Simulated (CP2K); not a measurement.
## NEXAFS of cis-1,2-difluoroethylene from linear-response TDDFT

Where do the core excitations of cis-1,2-difluoroethylene lie (C K and F K edges), and which settings decide that?

Main program and level: CP2K 2026.2; linear-response TDDFT with core-valence separation, all-electron GAPW.

## 1. The starting structure

Bond lengths: F1–C2 1.345 Å, C2–C3 1.327 Å, C3–F4 1.345 Å, C2–H5 1.079 Å, C3–H6 1.079 Å. Angles: F1–C2–C3 121.9°, F1–C2–H5 111.5°, C3–C2–H5 126.6°, C2–C3–F4 121.9°, C2–C3–H6 126.6°, F4–C3–H6 111.5°.

## 2. Geometry

The start structure is a rough guess, built from the bonding pattern.

Contents of run.inp:

```
&GLOBAL
  PROJECT mol
  RUN_TYPE GEO_OPT
  PRINT_LEVEL LOW
  PREFERRED_DIAG_LIBRARY SCALAPACK
&END GLOBAL
&MOTION
  &GEO_OPT
    OPTIMIZER BFGS
    MAX_ITER 60
    MAX_FORCE 6.0E-4
    MAX_DR 6.0E-3
    RMS_DR 3.0E-3
  &END GEO_OPT
&END MOTION
&FORCE_EVAL
  &DFT
    BASIS_SET_FILE_NAME BASIS_MOLOPT_UZH
    POTENTIAL_FILE_NAME POTENTIAL_UZH
    CHARGE 0
    &MGRID
      CUTOFF 320
      REL_CUTOFF 40
    &END MGRID
    &SCF
      EPS_SCF 1.0E-6
      MAX_SCF 60
    &END SCF
    &XC
      &XC_FUNCTIONAL PBE
      &END XC_FUNCTIONAL
    &END XC
  &END DFT
  &SUBSYS
    &CELL
      ABC 10 10 10
      PERIODIC XYZ
    &END CELL
    &TOPOLOGY
      &CENTER_COORDINATES
      &END CENTER_COORDINATES
    &END TOPOLOGY
    &COORD
      F     1.405900    1.007200   -0.037300
      C     0.660200   -0.111800   -0.006300
      C    -0.665700   -0.071400    0.009900
      F    -1.342400    1.091000   -0.003600
      H     1.276900   -0.997300    0.002700
      H    -1.334800   -0.917700    0.034700
    &END COORD
    &KIND F
      BASIS_SET TZV2P-MOLOPT-PBE-GTH-q7
      POTENTIAL GTH-PBE-q7
    &END KIND
    &KIND C
      BASIS_SET TZV2P-MOLOPT-PBE-GTH-q4
      POTENTIAL GTH-PBE-q4
    &END KIND
    &KIND H
      BASIS_SET TZV2P-MOLOPT-PBE-GTH-q1
      POTENTIAL GTH-PBE-q1
    &END KIND
  &END SUBSYS
&END FORCE_EVAL
```

The run is started by

```sh
> OMP_NUM_THREADS=2 cp2k.psmp -i run.inp -o run.out
```

Numbers of over 12 decimals in the logs are rounded to 6 here.

Log:

```text
 [... set-up and first SCF ...]
    14 DIIS/Diag.  0.93E-06    0.4     0.00000054       -61.0056169702 -2.66E-12
  *** SCF run converged in    14 steps ***
  Electronic density on regular grids:        -23.9999991553        0.0000008447
  Core density on regular grids:               23.9999999990       -0.0000000010
  Total charge density on r-space grids:        0.0000008437
  Total charge density g-space grids:           0.0000008437
  Overlap energy of the core charge distribution:               1.913e-06
[...]
Total charge density on r-space grids:       -0.0000071034
  Total charge density g-space grids:          -0.0000071034
  Overlap energy of the core charge distribution:               1.6078e-06
  Self energy of the core charge distribution:               -158.182598
  Core Hamiltonian energy:                                     45.453954
  Hartree energy:                                              65.172710
  Exchange-correlation energy:                                -13.451440
  Total energy:                                               -61.007373
 ENERGY| Total FORCE_EVAL ( QS ) energy [hartree]            -61.007373
```

Wall time 2.7 min (2 threads of Arm Neoverse V1, shared host); peak memory 0.6 GiB.

The optimisation converged. Bond lengths (Å): F1–C2 1.357, C2–C3 1.332, C3–F4 1.356, C–H 1.088.

## 3. C K edge, PBEh(45%), aug-cc-pVTZ

One atom of each bonding pattern is excited: C2 (bonded to C, F and H), counted 2 times.

Contents of run.inp:

```
&GLOBAL
  PROJECT mol
  RUN_TYPE ENERGY
  PRINT_LEVEL LOW
  PREFERRED_DIAG_LIBRARY SCALAPACK
&END GLOBAL
&FORCE_EVAL
  &DFT
    BASIS_SET_FILE_NAME EMSL_BASIS_SETS
    POTENTIAL_FILE_NAME POTENTIAL
    AUTO_BASIS RI_XAS MEDIUM
    CHARGE 0
    &MGRID
      CUTOFF 300
      REL_CUTOFF 50
      NGRIDS 5
    &END MGRID
    &QS
      METHOD GAPW
    &END QS
    &POISSON
      PERIODIC NONE
      PSOLVER WAVELET
    &END POISSON
    &SCF
      SCF_GUESS ATOMIC
      EPS_SCF 1.0E-07
      MAX_SCF 60
    &END SCF
    &XC
      &XC_FUNCTIONAL
        &HYB_GGA_XC_PBEH
          _BETA 0.45
        &END HYB_GGA_XC_PBEH
      &END XC_FUNCTIONAL
      &HF
        FRACTION 0.45
        &MEMORY
          MAX_MEMORY 3600
        &END MEMORY
      &END HF
    &END XC
    &XAS_TDP
      &DONOR_STATES
        DEFINE_EXCITED BY_INDEX
        ATOM_LIST 2
        STATE_TYPES 1s
        N_SEARCH 4
        LOCALIZE
      &END DONOR_STATES
      TAMM_DANCOFF T
      N_EXCITED 30
      GRID C 150 200
      &KERNEL
        RI_REGION 3
        &XC_FUNCTIONAL
          &HYB_GGA_XC_PBEH
            _BETA 0.45
          &END HYB_GGA_XC_PBEH
        &END XC_FUNCTIONAL
        &EXACT_EXCHANGE
          FRACTION 0.45
        &END EXACT_EXCHANGE
      &END KERNEL
    &END XAS_TDP
    &LOCALIZE
    &END LOCALIZE
  &END DFT
  &SUBSYS
    &CELL
      ABC 11 11 11
      PERIODIC NONE
    &END CELL
    &TOPOLOGY
      &CENTER_COORDINATES
      &END CENTER_COORDINATES
    &END TOPOLOGY
    &COORD
      F     1.413938    1.023688   -0.040705
      C     0.663043   -0.105254    0.002143
      C    -0.668465   -0.059872    0.004565
      F    -1.341783    1.116374   -0.036154
      H     1.234302   -1.030544    0.032817
      H    -1.301035   -0.944391    0.037334
    &END COORD
    &KIND F
      BASIS_SET aug-cc-pVTZ
      POTENTIAL ALL
    &END KIND
    &KIND C
      BASIS_SET aug-cc-pVTZ
      POTENTIAL ALL
    &END KIND
    &KIND H
      BASIS_SET aug-cc-pVTZ
      POTENTIAL ALL
    &END KIND
  &END SUBSYS
&END FORCE_EVAL
```

Log:

```text
[banner, memory and clock lines left out]
 [... set-up lines ...]
 [... banner ...]
 TOTAL NUMBERS AND MAXIMUM NUMBERS
  Total number of            - Atomic kinds:                                   3
                             - Atoms:                                          6
                             - Shell sets:                                    70
                             - Shells:                                        74
                             - Primitive Cartesian functions:                110
                             - Cartesian basis functions:                    270
                             - Spherical basis functions:                    230
  Maximum angular momentum of the orbital basis functions:                     3
 SCF PARAMETERS         Density guess:                                    ATOMIC
                        max_scf:                                              60
                        max_scf_history:                                       0
                        max_diis:                                              4
                        eps_scf:                                        1.00E-07
                        eps_scf_history:                                0.00E+00
                        eps_diis:                                       1.00E-01
                        eps_eigval:                                     1.00E-05
                        level_shift [a.u.]:                             0.000000
                        Mixing method:                           DIRECT_P_MIXING
                        No outer SCF
 Extrapolation method: initial_guess
 Number of electrons:                                                         32
 Number of occupied orbitals:                                                 16
 Number of molecular orbitals:                                                16
 Number of orbital functions:                                                230
 Number of independent orbital functions:                                    230
 SCF WAVEFUNCTION OPTIMIZATION
  Step     Update method      Time    Convergence         Total energy    Change
     1 P_Mix/Diag. 0.40E+00   21.3     0.19772775      -277.5126406545 -2.78E+02
     2 P_Mix/Diag. 0.40E+00    2.8     0.13301806      -277.1639408680  3.49E-01
     3 P_Mix/Diag. 0.40E+00    2.8     0.08963745      -277.0149270978  1.49E-01
     4 DIIS/Diag.  0.11E-01    2.8     0.06564757      -276.9484439255  6.65E-02
     5 DIIS/Diag.  0.75E-02    2.8     0.00811037      -276.8830138192  6.54E-02
     6 DIIS/Diag.  0.22E-01    2.8     0.01071080      -276.8822123014  8.02E-04
     7 DIIS/Diag.  0.34E-02    2.8     0.00202522      -276.8831045913 -8.92E-04
     8 DIIS/Diag.  0.36E-03    2.8     0.00019330      -276.8831271997 -2.26E-05
     9 DIIS/Diag.  0.77E-04    2.8     0.00001383      -276.8831274620 -2.62E-07
    10 DIIS/Diag.  0.23E-04    2.8     0.00000417      -276.8831274671 -5.10E-09
    11 DIIS/Diag.  0.20E-04    2.8     0.00000183      -276.8831274673 -2.02E-10
    12 DIIS/Diag.  0.45E-05    2.8     0.00000083      -276.8831274674 -1.15E-10
    13 DIIS/Diag.  0.23E-06    2.9     0.00000004      -276.8831274674 -1.05E-11
  *** SCF run converged in    13 steps ***
  Electronic density on regular grids:        -24.1830265623        7.8169734377
  Core density on regular grids:               32.0000000000        0.0000000000
  Hard and soft densities (Lebedev):         -154.8857194078     -147.0687457357
  Total Rho_soft + Rho1_hard - Rho1_soft      -32.0000002345
  Total charge density (r-space):              -0.0000002345
  Total Rho_soft + Rho0_soft (g-space):        -0.0000002823
  Overlap energy of the core charge distribution:               6.64177e-06
  Self energy of the core charge distribution:               -270.173221
  Core Hamiltonian energy:                                    -23.203749
  Hartree energy:                                              72.672152
  Exchange-correlation energy:                                 -7.803330
  Hartree-Fock Exchange energy:                               -14.008196
  GAPW| Exc from hard and soft atomic rho1:                   -10.378435
  GAPW| local Eh = 1 center integrals:                        -23.988355
  Total energy:                                              -276.883127
  !===========================================================================!
  !                              XAS TDP                                      !
  !    Starting TDDFPT driven X-rays absorption spectroscopy calculations     !
  !===========================================================================!
  # Create and initialize the XAS_TDP environment
 LOCALIZE| The spread relative to a set of orbitals is computed
 LOCALIZE| Orbitals to be localized: Those with index between          1 and        4
 LOCALIZE| Spread defined by the Berry phase operator
 LOCALIZE| Optimal unitary transformation generated by Jacobi algorithm
  XAS_TDP| Reference calculation: Restricted Closed-Shell Kohn-Sham
  XAS_TDP| Tamm-Dancoff Approximation (TDA): On
  XAS_TDP| Transition Dipole Representation: VELOCITY
  XAS_TDP| EPS_PGF_XAS: 1.0E-05 (= EPS_PGF_ORB)
  XAS_TDP| EPS_FILTER: 1.0E-10
  XAS_TDP| Radial Grid(s) Info: Kind,  na,  nr
                                   C, 150, 200
  XAS_TDP| RI Region's Radius:  3.00 Ang
  XAS_TDP| XC Kernel Functional(s) used for the kernel:
 [... set-up lines ...]
  XAS_TDP| Exact Exchange Kernel: Yes
  EXACT_EXCHANGE| Scale: 0.450
  EXACT_EXCHANGE| Potential : Coulomb
  EXACT_EXCHANGE| EPS_SCREENING: 1.0E-08
  XAS_TDP| Overlap matrix occupation:  1.00
  # Localizing core orbitals for better identification
    Spread Functional     sum_in -w_i ln(|z_in|^2)    sum_in w_i(1-|z_in|^2)
                          sum_in w_i(1-|z_in|^2)/n
    Initial Spread (Berry) :                 3.5302168382        3.2918161891
                                             0.8229540473
    Localization by iterative Jacobi rotation
    Localization  for spin   1 converged in      2 iterations
    Spread Functional     sum_in -w_i ln(|z_in|^2)    sum_in w_i(1-|z_in|^2)
                          sum_in w_i(1-|z_in|^2)/n
    Total Spread (Berry) :                   0.2807766858        0.2804279272
                                             0.0701069818
  # Diagonalize localized MOs wrt the KS matrix in the subspace of each excited
    atom for better donor state identification.
  # Assign the relevant subset of the    4  lowest energy MOs to excited atoms
                    Associated    Associated        Distance to   MO spread (Ang^2)
  Spin  MO index    atom index     atom kind    MO center (Ang)   -w_i ln(|z_ij|^2)
     1         4             2             C          1.674E-04           2.760E-02
  # Integrating the xc kernel on the atomic grids ...
      Excited atom, natoms in RI_REGION:
                 2                    6
  # Computing the RI 3-center Coulomb integrals ...
  # Computing the RI 3-center Exchange integrals for batch    1(/   1) of 1 atoms of kind: C
  # Start of calculations for donor state of type 1s for atom   2 of kind C
    The following localized MO(s) have been associated with the donor state(s)
    based on the overlap with the components of a minimal STO basis:
                                             Spin   MO index     overlap(sum)
                                                1          4          1.00915
    The next best overlap for spin 1 is 0.00000 for MO with index    1
    Mulliken population analysis retricted to the associated MO(s) yields:
                                                  Spin  MO index     charge
                                                     1         4      1.011
    Calculations done:
    First singlet XAS excitation energy (eV):                283.094960
  !===========================================================================!
  !     End of TDDFPT driven X-rays absorption spectroscopy calculations      !
  !===========================================================================!
 ENERGY| Total FORCE_EVAL ( QS ) energy [hartree]           -276.883127
```

Elapsed: 64 s, on 2 threads; peak memory 2.8 GiB; 2 min of CPU time.

230 basis functions. The leading line of an atom is its first one with 35 % of the strongest within 2.5 eV of its lowest line over the strength cut. The first lines with a strength over 0.0015, states within 0.01 eV together:

| atom | energy (eV) | states | strength, one atom |
| --- | --- | --- | --- |
| C2 (bonded to C, F and H), 2 alike | 283.10 | 1 | 0.0598 |
|  | 284.90 | 1 | 0.0376 |
|  | 286.30 | 1 | 0.0118 |
|  | 287.77 | 1 | 0.0036 |
|  | 288.00 | 1 | 0.0081 |
|  | 288.46 | 1 | 0.0026 |
|  | 288.75 | 1 | 0.0039 |

On this uncorrected scale the thresholds (GW2X ionisation energy less its shift, from the run below) lie at C2 288.5 eV; lines above them are discretised continuum.

Broadened with Gaussians of full width 0.5 eV, alike atoms added (oscillator strength per eV; rows of zeros left out):

| E (eV) | sum |
| --- | --- |
| 282.50 | 0.004 |
| 282.75 | 0.060 |
| 283.00 | 0.203 |
| 283.25 | 0.172 |
| 283.50 | 0.036 |
| 283.75 | 0.002 |
| 284.25 | 0.001 |
| 284.50 | 0.023 |
| 284.75 | 0.109 |
| 285.00 | 0.127 |
| 285.25 | 0.037 |
| 285.50 | 0.003 |
| 285.75 | 0.002 |
| 286.00 | 0.016 |
| 286.25 | 0.043 |
| 286.50 | 0.029 |
| 286.75 | 0.005 |
| 287.00 | 0.001 |
| 287.25 | 0.004 |
| 287.50 | 0.013 |
| 287.75 | 0.031 |
| 288.00 | 0.039 |
| 288.25 | 0.023 |
| 288.50 | 0.019 |
| 288.75 | 0.023 |
| 289.00 | 0.024 |
| 289.25 | 0.019 |
| 289.50 | 0.013 |
| 289.75 | 0.014 |
| 290.00 | 0.009 |
| 290.25 | 0.006 |
| 290.50 | 0.017 |
| 290.75 | 0.017 |
| 291.00 | 0.007 |
| 291.25 | 0.012 |
| 291.50 | 0.029 |
| 291.75 | 0.027 |
| 292.00 | 0.020 |
| 292.25 | 0.044 |
| 292.50 | 0.041 |
| 292.75 | 0.033 |
| 293.00 | 0.042 |
| 293.25 | 0.023 |
| 293.50 | 0.014 |
| 293.75 | 0.052 |
| 294.00 | 0.080 |
| 294.25 | 0.056 |
| 294.50 | 0.042 |
| 294.75 | 0.034 |
| 295.00 | 0.015 |
| 295.25 | 0.009 |
| 295.50 | 0.009 |

## 4. GW2X correction, C K edge

Changed: GW2X switched on. The orbitals of the earlier run with this functional and basis are copied in, so most of the SCF is skipped.

run.inp: that of step 3 with these lines changed.

```diff
@@ -25,3 +25,3 @@
     &SCF
-      SCF_GUESS ATOMIC
+      SCF_GUESS RESTART
       EPS_SCF 1.0E-07
@@ -64,2 +64,4 @@
       &END KERNEL
+      &GW2X
+      &END GW2X
     &END XAS_TDP
```

Log:

```text
 [... SCF ...]
 Total energy:                                              -276.883127
 [...]
  # Start of calculations for donor state of type 1s for atom   2 of kind C
    The following localized MO(s) have been associated with the donor state(s)
    based on the overlap with the components of a minimal STO basis:
                                             Spin   MO index     overlap(sum)
                                                1          4          1.00915
    The next best overlap for spin 1 is 0.00000 for MO with index    1
    Mulliken population analysis retricted to the associated MO(s) yields:
                                                  Spin  MO index     charge
                                                     1         4      1.011
    - GW2X correction for donor MO with spin  1 and MO index    4:
                             iteration                convergence (eV)
                                     1                       11.884532
                                     2                        1.877331
                                     3                        0.026461
                                     4                        0.166992
                                     5                        0.010299
                                     6                       -0.000001
      Final GW2X shift for this donor MO (eV):   5.108909
    Calculations done:
    First singlet XAS excitation energy (eV):                288.203871
    Ionization potentials for XPS (GW2X):                    293.605482
  !===========================================================================!
  !     End of TDDFPT driven X-rays absorption spectroscopy calculations      !
  !===========================================================================!
 ENERGY| Total FORCE_EVAL ( QS ) energy [hartree]           -275.822492
```

Run time: 33 s. Hardware: 2 threads; peak memory 3.1 GiB; 59 s of CPU time.

The closing ENERGY line (-275.822 Ha) differs from the SCF total energy (-276.883 Ha); it is printed after the GW2X step and isn't used here.

Against PBEh(45%) in aug-cc-pVTZ, the leading line moves by +5.10 eV, to 288.20 eV.

| atom | GW2X shift (eV) | core ionisation energy (eV) | leading line (eV) | term value (eV) |
| --- | --- | --- | --- | --- |
| C2 | 5.11 | 293.61 | 288.20 | 5.41 |

## 5. F K edge, PBEh(45%), aug-cc-pVTZ

One atom of each bonding pattern is excited: F1 (bonded to C), counted 2 times.

run.inp: that of step 4 with these lines changed.

```diff
@@ -45,3 +45,3 @@
         DEFINE_EXCITED BY_INDEX
-        ATOM_LIST 2
+        ATOM_LIST 1
         STATE_TYPES 1s
@@ -52,3 +52,3 @@
       N_EXCITED 30
-      GRID C 150 200
+      GRID F 150 200
       &KERNEL
@@ -64,4 +64,2 @@
       &END KERNEL
-      &GW2X
-      &END GW2X
     &END XAS_TDP
```

Log:

```text
 [... SCF ...]
 Total energy:                                              -276.883127
 [...]
  # Start of calculations for donor state of type 1s for atom   1 of kind F
    The following localized MO(s) have been associated with the donor state(s)
    based on the overlap with the components of a minimal STO basis:
                                             Spin   MO index     overlap(sum)
                                                1          2          0.99911
    The next best overlap for spin 1 is 0.00000 for MO with index    1
    Mulliken population analysis retricted to the associated MO(s) yields:
                                                  Spin  MO index     charge
                                                     1         2      1.000
    Calculations done:
    First singlet XAS excitation energy (eV):                682.687927
  !===========================================================================!
  !     End of TDDFPT driven X-rays absorption spectroscopy calculations      !
  !===========================================================================!
 ENERGY| Total FORCE_EVAL ( QS ) energy [hartree]           -276.883127
```

The job ended after 29 s (2 threads; peak memory 2.7 GiB; 53 s of CPU time).

230 basis functions. The leading line of an atom is its first one with 35 % of the strongest within 2.5 eV of its lowest line over the strength cut. The first lines with a strength over 0.0015, states within 0.01 eV together:

| atom | energy (eV) | states | strength, one atom |
| --- | --- | --- | --- |
| F1 (bonded to C), 2 alike | 682.69 | 1 | 0.0275 |
|  | 683.11 | 1 | 0.0095 |
|  | 684.49 | 1 | 0.0051 |
|  | 685.19 | 1 | 0.0026 |
|  | 685.61 | 1 | 0.0062 |
|  | 686.49 | 1 | 0.0019 |
|  | 687.37 | 1 | 0.0039 |

On this uncorrected scale the thresholds (GW2X ionisation energy less its shift, from the run below) lie at F1 686.0 eV; lines above them are discretised continuum.

Broadened with Gaussians of full width 0.5 eV, alike atoms added (oscillator strength per eV; rows of zeros left out):

| E (eV) | sum |
| --- | --- |
| 682.00 | 0.001 |
| 682.25 | 0.012 |
| 682.50 | 0.070 |
| 682.75 | 0.107 |
| 683.00 | 0.066 |
| 683.25 | 0.032 |
| 683.50 | 0.007 |
| 684.00 | 0.001 |
| 684.25 | 0.010 |
| 684.50 | 0.019 |
| 684.75 | 0.010 |
| 685.00 | 0.008 |
| 685.25 | 0.015 |
| 685.50 | 0.024 |
| 685.75 | 0.021 |
| 686.00 | 0.008 |
| 686.25 | 0.008 |
| 686.50 | 0.009 |
| 686.75 | 0.005 |
| 687.00 | 0.007 |
| 687.25 | 0.014 |
| 687.50 | 0.015 |
| 687.75 | 0.015 |
| 688.00 | 0.021 |
| 688.25 | 0.011 |
| 688.50 | 0.004 |
| 688.75 | 0.008 |
| 689.00 | 0.013 |
| 689.25 | 0.009 |
| 689.50 | 0.005 |
| 689.75 | 0.012 |
| 690.00 | 0.024 |
| 690.25 | 0.029 |
| 690.50 | 0.012 |
| 690.75 | 0.002 |
| 691.00 | 0.003 |
| 691.25 | 0.008 |
| 691.50 | 0.011 |
| 691.75 | 0.005 |
| 692.00 | 0.002 |
| 692.25 | 0.004 |
| 692.50 | 0.010 |
| 692.75 | 0.009 |
| 693.00 | 0.010 |
| 693.25 | 0.013 |

[end of part 1 of 3]

[Banner, clock and machine lines of the logs are left out without a mark of their own.]

[Logs are printed without paths, hosts, clocks, repeated set-up lines and the standing remarks that a program may print on its own settings, such as how far it seeks lower states.]

[Hosts, paths, dates, database ids (printed as entryN), source tags and the programs' standing remarks are cut or masked in the printed files.]
